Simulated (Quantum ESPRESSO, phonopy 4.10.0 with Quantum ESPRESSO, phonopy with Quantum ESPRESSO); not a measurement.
# TlSi (Pm-3m): two roads to the force constants, part 2 of 2

Wanted: force constants of TlSi (Pm-3m) by two methods.

Quantum ESPRESSO 7.5; DFT LDA, scalar-relativistic, plane waves, JTH PAW pseudopotentials.

So far. Step 7 (Dispersion): The path dips to 44i cm⁻¹. Step 9 (Modes with the sum rule): The rule moves no optical mode by more than 0.1 cm⁻¹. The relaxed cell has a = 3.506 Å (conventional setting).

The structure was built from a prototype and need not be the compound's stable phase.

## 15. Force constants by phonopy

Forces over shifts give the constants, and symmetry fills in the rest; only wavevectors that fit the supercell are exact.

This step: DFT LDA, scalar-relativistic, plane waves, JTH PAW pseudopotentials (phonopy 4.10.0 with Quantum ESPRESSO 7.5).

The input, phonons.py:

```python
import numpy as np
from ase.io import read
from phonopy import Phonopy
from phonopy.structure.atoms import PhonopyAtoms

cell = PhonopyAtoms(symbols=['Si', 'Tl'],
                    cell=[[3.50570497, 0.0, 0.0], [0.0, 3.50570497, 0.0], [0.0, 0.0, 3.50570497]],
                    scaled_positions=[[0.0, 0.0, 0.0], [0.5, 0.5, 0.5]])
ph = Phonopy(cell, supercell_matrix=np.diag([2, 2, 2]), primitive_matrix=np.eye(3))
ph.generate_displacements(distance=0.03)
n = len(ph.supercells_with_displacements)
print('displaced supercells:', n, 'of', len(ph.supercell), 'atoms')
forces = np.array([read(f'disp-{i + 1:03d}.out', format='espresso-out').get_forces() for i in range(n)])
ph.forces = forces - forces.mean(axis=1, keepdims=True)
ph.produce_force_constants()
ph.symmetrize_force_constants()
ph.run_mesh([2, 2, 2], is_gamma_center=True)
for q, w, f in zip(ph.mesh.qpoints, ph.mesh.weights, ph.mesh.frequencies):
    print('q', np.round(q, 4), 'weight', w, 'THz', np.round(f, 3))
ph.run_mesh([15, 15, 15], is_gamma_center=True)
ph.run_thermal_properties(temperatures=[100, 300, 600, 900], cutoff_frequency=0.05)
for t, F, S, C in zip(*ph.thermal_properties.thermal_properties):
    print(f'T {t:.0f} K  F {F:.3f} kJ/mol  S {S:.3f} J/K/mol  Cv {C:.3f} J/K/mol')
```

Launch:

```
> python phonons.py
```

Read from the output:

| Item | Value |
| --- | --- |
| share of modes beyond 3i cm⁻¹ on the dense interpolated mesh | 0.1688 |
| lowest frequency on the path | -43.81 cm⁻¹ |
| highest optical zone-centre mode (no LO-TO term) | 132.0 cm⁻¹ |
| lowest optical zone-centre mode | 132.0 cm⁻¹ |
| lowest mode on the q mesh (acoustic ones at the zone centre apart) | -43.54 cm⁻¹ |

No LO-TO term; unit eigenvectors of the mass-weighted matrix. The modes at Γ (shares of kinetic energy by element, %):

| mode | frequency (cm⁻¹) | symmetry | Si % | Tl % |
| --- | --- | --- | --- | --- |
| 1 | 0.0 | T1u | 12 | 88 |
| 2 | 0.0 | T1u | 12 | 88 |
| 3 | 0.0 | T1u | 12 | 88 |
| 4 | 132.0 | T1u | 88 | 12 |
| 5 | 132.0 | T1u | 88 | 12 |
| 6 | 132.0 | T1u | 88 | 12 |

Frequencies (cm⁻¹) at each irreducible wavevector; negative means imaginary. Frequencies by wavevector:

| q (fractions) | star | mode 1 | mode 2 | mode 3 | mode 4 | mode 5 | mode 6 |
| --- | --- | --- | --- | --- | --- | --- | --- |
| 0 0 0 | 1 | 0 | 0 | 0 | 132 | 132 | 132 |
| -0.5 0 0 | 3 | 47.12 | 47.87 | 47.87 | 81.34 | 97.76 | 97.76 |
| -0.5 -0.5 0 | 3 | -43.54 | -43.54 | 38.83 | 93.54 | 129.1 | 129.1 |
| -0.5 -0.5 -0.5 | 1 | 70.59 | 70.59 | 70.59 | 79.01 | 79.01 | 79.01 |

Phonopy, no LO-TO term. Phonon branches along the path, in cm⁻¹:

| point | branch 1 | branch 2 | branch 3 | branch 4 | branch 5 | branch 6 |
| --- | --- | --- | --- | --- | --- | --- |
| Γ | 0 | 0 | 0 | 132 | 132 | 132 |
| halfway | 28 | 28 | 44 | 106 | 118 | 118 |
| X | 47 | 48 | 48 | 81 | 98 | 98 |
| halfway | -41 | 33 | 44 | 96 | 106 | 120 |
| M | -44 | -44 | 39 | 94 | 129 | 129 |
| halfway | -34 | 35 | 60 | 98 | 108 | 120 |
| Γ | 0 | 0 | 0 | 132 | 132 | 132 |
| halfway | 25 | 25 | 36 | 106 | 110 | 110 |
| R | 71 | 71 | 71 | 79 | 79 | 79 |
| halfway | -37 | 23 | 62 | 90 | 108 | 116 |
| X | 47 | 48 | 48 | 81 | 98 | 98 |
| jump to R | 71 | 71 | 71 | 79 | 79 | 79 |
| halfway | 6 | 6 | 62 | 83 | 114 | 114 |
| M | -44 | -44 | 39 | 94 | 129 | 129 |

The phonon density of states has structure finer than the step of the table below, so its rows give means over 10 cm⁻¹, whole bins alone (the curve runs from -53.8 to 146 cm⁻¹). Peaks (cm⁻¹: height): Si -40.0: 0.0184, 95.7: 0.0690, 117.1: 0.0705; Tl -40.0: 0.0270, 48.0: 0.0503, 117.1: 0.0351.

Phonopy on the run's constants, 17x17x17 mesh, Gaussian sigma 2.0 cm-1. The phonon density of states by wavenumber; means over each step; values in 1/cm⁻¹/cell:

| wavenumber (cm⁻¹) | Si | Tl |
| --- | --- | --- |
| -40 | 0.0149 | 0.0220 |
| -30 | 0.0114 | 0.0183 |
| -20 | 0.00789 | 0.0141 |
| -10 | 0.00352 | 0.00703 |
| 0 | 6.2e-4 | 0.00181 |
| 10 | 0.00279 | 0.00648 |
| 20 | 0.00709 | 0.0154 |
| 30 | 0.00748 | 0.0213 |
| 40 | 0.00648 | 0.0365 |
| 50 | 0.00659 | 0.0424 |
| 60 | 0.00465 | 0.0295 |
| 70 | 0.00272 | 0.00817 |
| 80 | 0.00782 | 0.00392 |
| 90 | 0.0356 | 0.00541 |
| 100 | 0.0602 | 0.0115 |
| 110 | 0.0556 | 0.0245 |
| 120 | 0.0544 | 0.0268 |
| 130 | 0.00963 | 0.00396 |
| 140 | 2.2e-5 | 3.4e-6 |

The path and the densities of states were interpolated afterwards from the same force constants.

## 16. The two compared: QE ph.x and QE displaced cells

Worked out from the results:

| Quantity | Value |
| --- | --- |
| root-mean-square difference | 0.24 cm⁻¹ |
| largest difference | 0.68 cm⁻¹ |
| root-mean-square difference on the path | 0.2 cm⁻¹ |
| largest difference on the path | 0.7 cm⁻¹ |

The 12 of 21 modes that differ most. Frequencies side by side:

| q (reciprocal lattice) | mode | QE ph.x (cm⁻¹) | QE displaced cells (cm⁻¹) |
| --- | --- | --- | --- |
| 0 0 -0.5 | 1 | 47.8 | 47.12 |
| 0 0 -0.5 | 2 | 47.8 | 47.87 |
| 0 0 -0.5 | 4 | 81.67 | 81.34 |
| 0 -0.5 -0.5 | 1 | -43.61 | -43.54 |
| 0 -0.5 -0.5 | 2 | -43.61 | -43.54 |
| 0 -0.5 -0.5 | 4 | 93.6 | 93.54 |
| 0 -0.5 -0.5 | 5 | 129.3 | 129.1 |
| 0 -0.5 -0.5 | 6 | 129.3 | 129.1 |
| -0.5 -0.5 -0.5 | 1 | 70.99 | 70.59 |
| -0.5 -0.5 -0.5 | 2 | 70.99 | 70.59 |
| -0.5 -0.5 -0.5 | 3 | 70.99 | 70.59 |
| -0.5 -0.5 -0.5 | 4 | 78.96 | 79.01 |

The two runs side by side. Further quantities:

| quantity | QE ph.x | QE displaced cells |
| --- | --- | --- |
| CPU time (s, shared host) | 1900 | 2000 |

The interpolated bands of the two lie on top of each other.

At the solved wavevectors the largest difference (acoustic modes at Γ apart) is 0.5 % of the highest mode.

## 17. Outcome

| Quantity | Value |
| --- | --- |
| space group after relaxation | Pm-3m |
| volume per atom | 21.5 Å³ |
| highest optical zone-centre mode (no LO-TO term) | 132.1 cm⁻¹ |
| q mesh | 2×2×2 |
| lowest mode on the q mesh (acoustic ones at the zone centre apart) | -43.6 cm⁻¹ |
| imaginary modes on the q mesh | yes |

**Reading.** QE ph.x and QE displaced cells agree to 0.68 cm⁻¹ (0.5 % of the highest mode compared) on all solved modes but the acoustic ones at Γ, without the LO-TO term. TlSi (Pm-3m) is unstable: a mode solved on the 2×2×2 mesh is imaginary, 44i cm⁻¹; its spectrum reaches 132 cm⁻¹. At the LDA level the optical modes of TlSi (Pm-3m) at the zone centre lie at 132 cm⁻¹. The most unstable solved mode lies at q = (0, -0.5, -0.5), on the zone boundary, so the distortion that it points to doubles the cell. These are harmonic frequencies at zero temperature: anharmonic shifts and linewidths and thermal expansion are left out. Spin-orbit coupling is left out, which can matter for the heavy elements here. In a metal the frequencies hang on the k mesh and the smearing, most of all near Kohn anomalies. The runs are without spin polarisation, although the cell has an odd electron count or an open d or f shell, so a magnetic state was not tested. The q mesh stands for a supercell only 7.0 Å across, so branches between the solved wavevectors are rough. The structure is a hypothetical one, built on a prototype.

Measured cost of this study's runs, whether or not they are used above (LDA, TlSi), on shared hosts:

| program | run | atoms | k-mesh | cutoff | q-mesh | supercell | hardware | runs | wall time |
| --- | --- | --- | --- | --- | --- | --- | --- | --- | --- |
| Quantum ESPRESSO's pw.x | SCF | 2 | 6×6×6 | 40 Ry | – | – | 4 MPI ranks of Arm Neoverse V1 | 1 | 2.9 s |
| Quantum ESPRESSO's pw.x | cell relaxation | 2 | 10×10×10 | 48 Ry | – | – | 4 MPI ranks of Arm Neoverse V1 | 1 | 54 s |
| Quantum ESPRESSO's pw.x | SCF | 2 | 10×10×10 | 40 Ry | – | – | 4 MPI ranks of Arm Neoverse V1 | 1 | 7.8 s |
| Quantum ESPRESSO's ph.x | phonons by linear response | 2 | 10×10×10 | 40 Ry | 2×2×2 | – | 4 MPI ranks of Arm Neoverse V1 | 1 | 7.6 min |
| Quantum ESPRESSO's q2r.x | real-space force constants | 2 | 10×10×10 | 40 Ry | 2×2×2 | – | 1 thread of Arm Neoverse V1 | 1 | 0.45 s |
| Quantum ESPRESSO's matdyn.x | phonon dispersion | 2 | 10×10×10 | 40 Ry | 2×2×2 | – | 1 thread of Arm Neoverse V1 | 2 | 0.46 s each |
| Quantum ESPRESSO's matdyn.x | phonon density of states | 2 | 10×10×10 | 40 Ry | 2×2×2 | – | 1 thread of Arm Neoverse V1 | 1 | 3.8 s |
| Quantum ESPRESSO's dynmat.x | zone-centre modes, IR and Raman | 2 | 10×10×10 | 40 Ry | – | – | 1 thread of Arm Neoverse V1 | 2 | 0.46 s each |
| Quantum ESPRESSO's pw.x | SCF | 16 in the unit cell | 5×5×5 | 40 Ry | – | 2×2×2 | 1 thread of Arm Neoverse V1 | 2 | 16 to 18 min each |

Each time is that of one step. Some steps read the files of earlier runs, which need not all be listed here.

[Host names and launcher messages were left out of these logs when they were recorded.]

[Logs are printed without paths, hosts, clocks, repeated set-up lines and the standing remarks that a program may print on its own settings, such as how far it seeks lower states.]

[Hosts, paths, dates, database ids (printed as entryN), source tags and the programs' standing remarks are cut or masked in the printed files.]
